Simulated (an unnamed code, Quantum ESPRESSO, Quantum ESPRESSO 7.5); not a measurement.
# 1T-GeS2, 1 layer: biaxial strain by an ASE script

Aim: band edges, gap and stiffness of 1T-GeS2, 1 layer under biaxial strain.

Calculated with Quantum ESPRESSO 7.5; plane-wave DFT, PBE, GBRV ultrasoft pseudopotentials (geometry by the unnamed code with PAW datasets; geometry under PBE).

## 1. The structure

The cell holds 3 atoms: 2 S and 1 Ge. Its edges and angles: a = 3.450 Å, b = 3.450 Å, c = 16.789 Å, α = 90.0°, β = 90.0°, γ = 120.0°. It derives from GeS2. Vacuum lies along c.

This sheet is a model structure: its symmetry is held, and its stability is not tested here.

## 2. Relaxation with the unnamed code

A relaxation in the unnamed code fixes the structure of this slab for the runs on it.

Contents of input.yaml:

```yaml
crystal:
  lattice:
    - [3.45, 0.0, 0.0]
    - [-1.725, 2.9877876431, 0.0]
    - [0.0, 0.0, 16.788854382]
  atoms:
    - { symbol: S, position: [0.6666666667, 0.3333333333, 0.446724942] }
    - { symbol: Ge, position: [0.0, 0.0, 0.5] }
    - { symbol: S, position: [0.3333333333, 0.6666666667, 0.553275058] }
kpoints:
  mp_grid: { grid: [12, 12, 1] }
hamiltonian:
  xc: pbe
scf:
  occupations: { method: fermi_dirac, width: 0.05 }
  convergence: { dr2_threshold: 1.0e-08 }
efield:
  axis: 3
  dipole_correction: true
  ramp_position: 0.97
  ramp_width: 0.04
relax:
  f_tol: 0.01
  cell: { fix: [c, alpha, beta] }
output:
  write_potential: true
  write_density: true
  volumetric_format: npy
```

Launch:

```sh
$ dft run input.yaml --threads 2 --pin off --max-ram 4096MiB --backend cpu --events-out ev --progress --plain --runs-dir out
```

Numbers of over 12 decimals in the logs are rounded to 6 here.

What it wrote:

```text
Warning: relax.cell: scf.convergence.dr2_threshold = 1e-8 eV is looser than the 3e-10 eV advised for a relaxation that steers and ends on the stress (1e-10 eV for each atom of the cell: 3). What an SCF threshold leaves in a stress goes as its square root, and in the free energy as the threshold itself, and one threshold admits the most on a small cell: [figures from the program's tests cut] Set scf.convergence.dr2_threshold to 3e-10 eV or tighter. The threshold is an SCF's pass mark: one that does not reach it within its budget of iterations ends unconverged, or closes short of it on a stop that the run arms, and scf.convergence.dr2_threshold's page says what that costs each kind of run
Engine: dft, x86_64-unknown-linux-gnu
Pseudopotentials: kind: paw
Pseudopotential: S, paw, valence charge 6, recommended cutoff 420 eV (normal), S.paw
Pseudopotential: Ge, paw, valence charge 14, recommended cutoff 420 eV (normal), Ge.paw
Functional definition: PBE
  parameter kappa = 0.804
  parameter beta = 0.066725
  exchange = pbe_x(kappa = kappa, mu = beta*pi^2/3)
  correlation = pbe_c(beta = beta)
Crystal: 3 atoms, lattice volume = 173.057 Å³
Basis set: ecut = 420 eV, 3357 PW (Γ), exchange–correlation on 48×48×240 points (8 copies of the dense FFT grid, shifted against one another)
Bands: 17, of which v1, the nominal top of the filled ones, is band 13 counted from 1 (12 counted from 0)
Symmetry: 6 space group operations
k-points: 19 of 144 (time reversal used)
Non-local potential: S, projectors of the file, l = 0: 2, l = 1: 2, l = 2: 2
Non-local potential: Ge, projectors of the file, l = 0: 2, l = 1: 2, l = 2: 3, l = 3: 1
PAW form: soft (Blöchl's): semilocal exchange-correlation on the pseudo side does not see the compensation charge
PAW one-centre angular grid: S, 110 points (default); XC on 64 Gauss nodes
PAW one-centre angular grid: Ge, 590 points (default); XC on 64 Gauss nodes
Initial density: superposition of atomic densities (neutral atoms: chi_scale 0, normalization atom), corrected by the library's trained network
Initial wavefunctions: pseudopotential atomic-orbital guess
Functional: x = pbe(κ = 0.804, μ = 0.219515), c = pbe(β = 0.066725)
SCF iter   1: F=—  HF=-6096.414962 eV  |F-HF|=—  |Δ(HF+E_count)|=         —  Δρ=3.01e-3  dr2=1.14e-2  ethr=1.77e-3  p=0.001 e·Å  D=5.89e-4 V/Å  ΔV_dip=-0.01 eV  dr2_dipole=8.65e-7  V_vac-E_F(+/−)=5.05/5.06 eV  ⟨swp⟩=10.2  Hψ=2418  notcnv=0
efield: sawtooth ramp at fractional position 0.9700 (set: `efield.ramp_position`, or a place that a band, a saddle search or an elastic batch's reference lends), width 0.0400; the density the first Hamiltonian is built on has a dipole p = 0.001 e·Å; the dipole correction subtracts the counter field D = 5.89e-4 V/Å, which shifts the + side's vacuum level by -0.01 eV against the − side's; the planar-averaged density in the ramp window peaks in size at 4.9e-5 e/Å³
preconditioner: auto → none  [insulator: Δε(μ)=1.251 eV  Ē_g=18.578 eV  σ=0.050 eV  W_gap=1.00  n_scr=10 (ndim 8)  ℏωp=14.4 eV  f_vac=0.678  D(μ)=0.00/eV (n_scr^D=0)  ε∞_Penn≈1.6]
SCF iter   2: F=—  HF=-6096.409960 eV  |F-HF|=—  |Δ(HF+E_count)|=   5.00e-3  Δρ=1.10e-3  dr2=1.44e-3  ethr=4.38e-5  p=-0.000 e·Å  D=-8.36e-5 V/Å  ΔV_dip=0.00 eV  dr2_dipole=1.25e-6  V_vac-E_F(+/−)=5.07/5.07 eV  ⟨swp⟩=2.6  Hψ=818  notcnv=0
SCF iter   3: F=—  HF=-6096.410807 eV  |F-HF|=—  |Δ(HF+E_count)|=   8.47e-4  Δρ=3.81e-4  dr2=5.01e-4  ethr=5.53e-6  p=0.001 e·Å  D=1.15e-3 V/Å  ΔV_dip=-0.02 eV  dr2_dipole=2.44e-5  V_vac-E_F(+/−)=5.13/5.15 eV  ⟨swp⟩=3.1  Hψ=622  notcnv=0
SCF iter   4: F=—  HF=-6096.410983 eV  |F-HF|=—  |Δ(HF+E_count)|=   1.76e-4  Δρ=1.69e-4  dr2=2.23e-4  ethr=1.93e-6  p=-0.002 e·Å  D=-1.60e-3 V/Å  ΔV_dip=0.03 eV  dr2_dipole=5.21e-5  V_vac-E_F(+/−)=5.13/5.11 eV  ⟨swp⟩=2.5  Hψ=500  notcnv=0
SCF iter   5: F=—  HF=-6096.410985 eV  |F-HF|=—  |Δ(HF+E_count)|=   2.06e-6  Δρ=9.54e-5  dr2=1.79e-5  ethr=8.60e-7  p=0.000 e·Å  D=3.56e-4 V/Å  ΔV_dip=-0.01 eV  dr2_dipole=2.34e-6  V_vac-E_F(+/−)=5.12/5.12 eV  ⟨swp⟩=2.0  Hψ=381  notcnv=0
SCF iter   6: F=—  HF=-6096.410908 eV  |F-HF|=—  |Δ(HF+E_count)|=   7.65e-5  Δρ=2.78e-5  dr2=1.32e-6  ethr=6.88e-8  p=0.000 e·Å  D=7.60e-5 V/Å  ΔV_dip=-0.00 eV  dr2_dipole=1.37e-7  V_vac-E_F(+/−)=5.12/5.12 eV  ⟨swp⟩=2.6  Hψ=462  notcnv=0
SCF iter   7: F=—  HF=-6096.410886 eV  |F-HF|=—  |Δ(HF+E_count)|=   2.25e-5  Δρ=5.00e-6  dr2=2.93e-8  ethr=5.08e-9  p=-0.000 e·Å  D=-8.76e-8 V/Å  ΔV_dip=0.00 eV  dr2_dipole=1.31e-9  V_vac-E_F(+/−)=5.12/5.12 eV  ⟨swp⟩=2.6  Hψ=546  notcnv=0
SCF iter   8: F=-6096.410886 eV  HF=-6096.410886 eV  |F-HF|=2.16e-9  |Δ(HF+E_count)|=   7.32e-8  Δρ=1.53e-6  dr2=2.03e-9  ethr=3.85e-11  p=-0.000 e·Å  D=-6.28e-6 V/Å  ΔV_dip=0.00 eV  dr2_dipole=4.31e-12  V_vac-E_F(+/−)=5.12/5.12 eV  ⟨swp⟩=10.8  Hψ=2358  notcnv=0
SCF 1 converged in 8 iterations: F = -6096.410886 eV  dr2 = 2.03e-9
  greatest PAW one-centre occupation: 0.999 electrons in one spin orbital (limit 2), on the Ge atom at site 1 (counted from 0), in its partial waves of l = 2
relax step   1: F+E_penalty+E_count = -6096.41088585 eV  Δ(F+E_penalty+E_count) = +0.000e0 eV  max|allowed force component| = 6.326e0 eV/Å  Δτ_max = 0.0000 Å  P = +13.296 GPa  Ω = 173.057 Å³  fix = [c, alpha, beta]  reactions: c +10.477 GPa  (8 SCF iters, accepted)
Crystal: 3 atoms, lattice volume = 178.417 Å³
Basis set: ecut = 420 eV, 3447 PW (Γ), exchange–correlation on 48×48×240 points (8 copies of the dense FFT grid, shifted against one another)
Initial density: handed on by an earlier stage of this run
Initial wavefunctions: those handed on with the density
iter 1 solved again at ethr=7.77e-4 eV; its pass at ethr=3.10e-3 eV (dr2=2.02e-1 eV) is discarded
SCF iter   1: F=—  HF=-6098.692326 eV  |F-HF|=—  |Δ(HF+E_count)|=         —  Δρ=8.37e-3  dr2=2.01e-1  ethr=7.77e-4  p=-0.000 e·Å  D=-5.97e-6 V/Å  ΔV_dip=0.00 eV  dr2_dipole=5.47e-12  V_vac-E_F(+/−)=5.41/5.41 eV  ⟨swp⟩=1.6  Hψ=2464  notcnv=0
efield: sawtooth ramp at fractional position 0.9700 (set: `efield.ramp_position`, or a place that a band, a saddle search or an elastic batch's reference lends), width 0.0400; the density the first Hamiltonian is built on has a dipole p = -0.000 e·Å; the dipole correction subtracts the counter field D = -5.97e-6 V/Å, which shifts the + side's vacuum level by +0.00 eV against the − side's; the planar-averaged density in the ramp window peaks in size at 1.0e-5 e/Å³
[...]
SCF iter   8: F=—  HF=-6099.569831 eV  |F-HF|=—  |Δ(HF+E_count)|=   2.42e-5  Δρ=3.94e-6  dr2=1.35e-8  ethr=1.21e-9  p=-0.000 e·Å  D=-6.11e-6 V/Å  ΔV_dip=0.00 eV  dr2_dipole=1.84e-10  V_vac-E_F(+/−)=6.22/6.22 eV  ⟨swp⟩=3.1  Hψ=699  notcnv=0
SCF iter   9: F=-6099.569831 eV  HF=-6099.569831 eV  |F-HF|=2.35e-10  |Δ(HF+E_count)|=   2.80e-9  Δρ=5.10e-7  dr2=3.89e-10  ethr=3.85e-11  p=-0.000 e·Å  D=-9.35e-6 V/Å  ΔV_dip=0.00 eV  dr2_dipole=1.35e-11  V_vac-E_F(+/−)=6.22/6.22 eV  ⟨swp⟩=9.1  Hψ=2167  notcnv=0
SCF 3 converged in 9 iterations: F = -6099.569831 eV  dr2 = 3.89e-10
relax step   3: F+E_penalty+E_count = -6099.56983075 eV  Δ(F+E_penalty+E_count) = -9.234e-1 eV  max|allowed force component| = 1.292e0 eV/Å  Δτ_max = 0.1945 Å  P = +1.423 GPa  Ω = 176.522 Å³  energy of the carried Pulay correction = -2.180e-4 eV  fix = [c, alpha, beta]  reactions: c +3.016 GPa  (9 SCF iters, accepted)
[...]
relax step   4: F+E_penalty+E_count = -6099.65687875 eV  Δ(F+E_penalty+E_count) = -8.705e-2 eV  max|allowed force component| = 5.849e-1 eV/Å  Δτ_max = 0.1721 Å  P = +0.095 GPa  Ω = 166.081 Å³  energy of the carried Pulay correction = +4.523e-4 eV  fix = [c, alpha, beta]  reactions: c -1.640 GPa  (9 SCF iters, accepted)
[...]
relax step   5: F+E_penalty+E_count = -6099.70845161 eV  Δ(F+E_penalty+E_count) = -5.157e-2 eV  max|allowed force component| = 1.101e-1 eV/Å  Δτ_max = 0.0670 Å  P = +0.241 GPa  Ω = 171.900 Å³  energy of the carried Pulay correction = +7.376e-5 eV  fix = [c, alpha, beta]  reactions: c +0.289 GPa  (9 SCF iters, accepted)
[...]
relax step   6: F+E_penalty+E_count = -6099.70948820 eV  Δ(F+E_penalty+E_count) = -1.037e-3 eV  max|allowed force component| = 2.009e-2 eV/Å  Δτ_max = 0.0076 Å  P = -0.072 GPa  Ω = 172.935 Å³  energy of the carried Pulay correction = +7.759e-6 eV  fix = [c, alpha, beta]  reactions: c -0.048 GPa  (8 SCF iters, accepted)
[...]
relax step   7: F+E_penalty+E_count = -6099.70961754 eV  Δ(F+E_penalty+E_count) = -1.293e-4 eV  max|allowed force component| = 2.829e-4 eV/Å  Δτ_max = 0.0008 Å  P = -0.000 GPa  Ω = 172.591 Å³  energy of the carried Pulay correction = +2.967e-5 eV  fix = [c, alpha, beta]  reactions: c +0.004 GPa  (7 SCF iters, accepted)
Initial wavefunctions: pseudopotential atomic-orbital guess (no wavefunctions were taken with the density)
iter 1 solved again at ethr=1.11e-6 eV; its pass at ethr=3.10e-3 eV (dr2=2.90e-4 eV) is discarded
SCF iter   1: F=—  HF=-6099.709589 eV  |F-HF|=—  |Δ(HF+E_count)|=         —  Δρ=3.44e-6  dr2=1.01e-8  ethr=1.11e-6  p=-0.000 e·Å  D=-8.13e-6 V/Å  ΔV_dip=0.00 eV  dr2_dipole=7.27e-11  V_vac-E_F(+/−)=6.07/6.07 eV  ⟨swp⟩=3.2  Hψ=2862  notcnv=0
efield: sawtooth ramp at fractional position 0.9700 (set: `efield.ramp_position`, or a place that a band, a saddle search or an elastic batch's reference lends), width 0.0400; the density the first Hamiltonian is built on has a dipole p = -0.000 e·Å; the dipole correction subtracts the counter field D = -8.13e-6 V/Å, which shifts the + side's vacuum level by +0.00 eV against the − side's; the planar-averaged density in the ramp window peaks in size at 1.1e-5 e/Å³
eigensolver tolerance schedule: the retry pair's looser diagonalisation over-reported the residual by 28729.56 of it (diagonalisation noise at an unbounded share of the residual, at the tolerance the schedule requests for it); recorded, not acted on — ethr = c·dr2/N_el stays at c = 1.0e-1
preconditioner: auto → none  [insulator: Δε(μ)=0.742 eV  Ē_g=10.172 eV  σ=0.050 eV  W_gap=1.00  n_scr=10 (ndim 8)  ℏωp=11.3 eV  f_vac=0.627  D(μ)=0.00/eV (n_scr^D=0)  ε∞_Penn≈2.2]
SCF iter   2: F=—  HF=-6099.709597 eV  |F-HF|=—  |Δ(HF+E_count)|=   7.65e-6  Δρ=2.58e-6  dr2=7.29e-9  ethr=3.85e-11  p=-0.000 e·Å  D=-1.95e-6 V/Å  ΔV_dip=0.00 eV  dr2_dipole=8.14e-10  V_vac-E_F(+/−)=6.07/6.07 eV  ⟨swp⟩=9.9  Hψ=3127  notcnv=0
SCF iter   3: F=-6099.709597 eV  HF=-6099.709597 eV  |F-HF|=9.31e-9  |Δ(HF+E_count)|=   7.49e-9  Δρ=1.49e-6  dr2=4.26e-9  ethr=2.80e-11  p=-0.000 e·Å  D=-1.13e-5 V/Å  ΔV_dip=0.00 eV  dr2_dipole=8.30e-10  V_vac-E_F(+/−)=6.07/6.07 eV  ⟨swp⟩=8.0  Hψ=1992  notcnv=0
SCF 8 converged in 3 iterations: F = -6099.709597 eV  dr2 = 4.26e-9
relax step   8: F+E_penalty+E_count = -6099.70959684 eV  Δ(F+E_penalty+E_count) = +2.069e-5 eV  max|allowed force component| = 3.085e-4 eV/Å  Δτ_max = 0.0000 Å  P = -0.004 GPa  Ω = 172.591 Å³  fix = [c, alpha, beta]  reactions: c +0.001 GPa  stress off target by 6.22e-3 GPa on what of the cell is left free  SCF on the basis re-selected at this cell (its energy is not comparable with the rows above)  (3 SCF iters)
basis re-selected at this cell: Δ(F+E_penalty+E_count) = +2.069e-5 eV, ΔP = -0.004 GPa vs the last step (what re-selecting the basis moved, of the pressure what is left beyond the Pulay correction that the steps carried, after the strain that the cell walked since its last selection, with what the two solves' SCF thresholds leave and, on support functions, any second-order correction that the steps lacked; it is no m [...]
SCF converged after 3 iterations
Free energy (F): -6099.709597 eV
Harris-Foulkes:  -6099.709597 eV  (|F-HF|=9.31e-9)
Internal energy: -6099.709556 eV  (E = F + TS)
E sigma→0 (E₀):  -6099.709577 eV
Entropy (-TS):   -0.000041 eV (-0.014 meV/atom)
Fermi energy:    -1.636656 eV
Dipole field:    D = 0.000030 V/Å  (p = 0.000029 e·Å, saw-weighted, corrected)
Work function:   Φ+ = 6.0722 eV   Φ− = 6.0727 eV
Levels:          The Fermi level and band energies are counted from a zero that moves with the ramp; work functions are not
--- Per-component energies (eV) ---
  E_band       = -381.731404
  E_kinetic    = 323.759403
  E_local      = -12666.398016  (includes V_loc(G=0)·N_el)
  E_nonlocal   = 478.325245
  E_hartree    = 6023.980505
  E_xc         = -268.480008
  E_vxc        = -237.914239  (∫ρ·V_xc dr)
  E_paw        = -3223.296264  (= ΣΔE_a)
  E_vpaw       = -327.463364  (= ΣTr[D̂ρ^β])
  E_aug_tail   = 0.000329  (compensation charges beyond the density's cutoff)
  E_efield     = 0.000000  (sawtooth field / dipole correction)
  E_vefield    = -0.000133  (∫n·V_field dr)
  E_ewald      = 3232.399250
  E_smearing   = -0.000041  (= −TS)
  E_closure    = 0.000000  (closes the sum)
  Σ components = -6099.709597   (vs F -6099.709597, Δ=0.00e0)
--- Forces (eV/Å), atoms counted from 1 ---
  atom   1  S      0.00000000    -0.00000000    -0.00031138
  atom   2  Ge     0.00000000     0.00000000     0.00004497
  atom   3  S     -0.00000000     0.00000000     0.00025772
  max |Σ_I F_I| component: 8.69e-6 eV/Å
--- Stress (GPa, compression-positive) ---
       -0.006225       0.000000       0.000000
        0.000000      -0.006225       0.000000
        0.000000       0.000000       0.000894
  P = ⅓ Tr σ = -0.0039 GPa (-0.039 kbar)
--- Band table (eV; the first three rows and the last of 19) ---
  k-point 0: bands = [... 9 lower, -2.5736, -2.5736, -2.2239, -2.2239, 0.1905, 1.9788, 2.8465, 2.8465]
  k-point 1: bands = [... 9 lower, -3.1370, -2.9248, -2.5584, -2.0724, 0.5645, 2.3677, 2.8835, 3.0394]
  k-point 2: bands = [... 9 lower, -3.4730, -3.4131, -3.0349, -2.0352, 0.6090, 2.6650, 3.5081, 3.7228]
  k-point 18: bands = [... 9 lower, -6.3229, -5.9498, -2.9556, -2.9556, 0.0871, 4.0920, 4.0920, 5.2150]
--- Relaxed structure (7 steps of the walk, 7 accepted, 1 SCFs on fresh bases) ---
  F+E_penalty+E_count = -6099.70959684 eV   max|allowed force component| = 3.085e-4 eV/Å   (the final SCF, on the basis selected at the relaxed cell)
  cell:  # Å, volume = 172.5909 Å³
    - [3.445348, -1.7214146185002352e-19, 0]
    - [-1.722674, 2.983759, 0]
    - [0, 0, 16.788854382]
  atoms:
    - { symbol: S, position: [0.666667, 0.333333, 0.416823] }
    - { symbol: Ge, position: [0, 0, 0.500000] }
    - { symbol: S, position: [0.333333, 0.666667, 0.583177] }
```

Wall time 10 s (2 threads of Intel Xeon 6975P-C (Granite Rapids), shared host); peak memory 0.43 GiB.

Step by step:

```tsv
step	energy less that of the first step (eV)	largest force component (eV/Å)	pressure (GPa)	volume (Å³)
1	0.0000	6.3259	13.30	173.06
2	-2.2355	3.5333	5.49	178.42
3	-3.1589	1.2923	1.42	176.52
4	-3.2460	0.5849	0.10	166.08
5	-3.2976	0.1101	0.24	171.90
6	-3.2986	0.0201	-0.07	172.94
7	-3.2987	0.0003	0.00	172.59
8*	-3.2987	0.0003	0.00	172.59
```

Relaxation steps marked * repeat the geometry before them on a plane-wave basis chosen anew for their cell, so energy and pressure can jump there.

Forces are held to the 6 operations that the run works with; a distortion that breaks them can't arise in this run.

```tsv
cell as run	before	after	change
a (Å)	3.450	3.445	-0.1 %
b (Å)	3.450	3.445	-0.1 %
```

The atoms that moved most (Å, along periodic axes as changes of fractional coordinates times the final cell, across vacuum about the mean position):

```tsv
atom	dx	dy	dz	length
S1	0.000	0.000	-0.502	0.502
S3	0.000	0.000	0.502	0.502
```

Final coordinates:

```xyz
3
Lattice="3.4453 0.0000 0.0000 -1.7227 2.9838 0.0000 0.0000 0.0000 16.7889" Properties=species:S:1:pos:R:3
S     1.7227    0.9946    6.9980
Ge    0.0000    0.0000    8.3944
S     0.0000    1.9892    9.7909
```

This step gave:

* free energy: -6099.7096 eV
* Fermi energy: -1.637 eV
* gap by band count: 0.7418 eV
* symmetry operations: 6
* dipole along the normal: 2.90e-5 e·Å
* vacuum level at the upper face over a Fermi level inside the gap: 6.072 eV
* vacuum level at the lower face over a Fermi level inside the gap: 6.073 eV

(Continued in part 2 of 2.)

[Logs are printed without paths, hosts, clocks, repeated set-up lines and the standing remarks that a program may print on its own settings, such as how far it seeks lower states.]

[Hosts, paths, dates, database ids (printed as entryN), source tags and the programs' standing remarks are cut or masked in the printed files.]

[Maps of the electrostatic potential energy from the unnamed code leave out the sawtooth potential of an applied field or a dipole correction, so their vacuum need not be flat; planar profiles and work functions include it.]
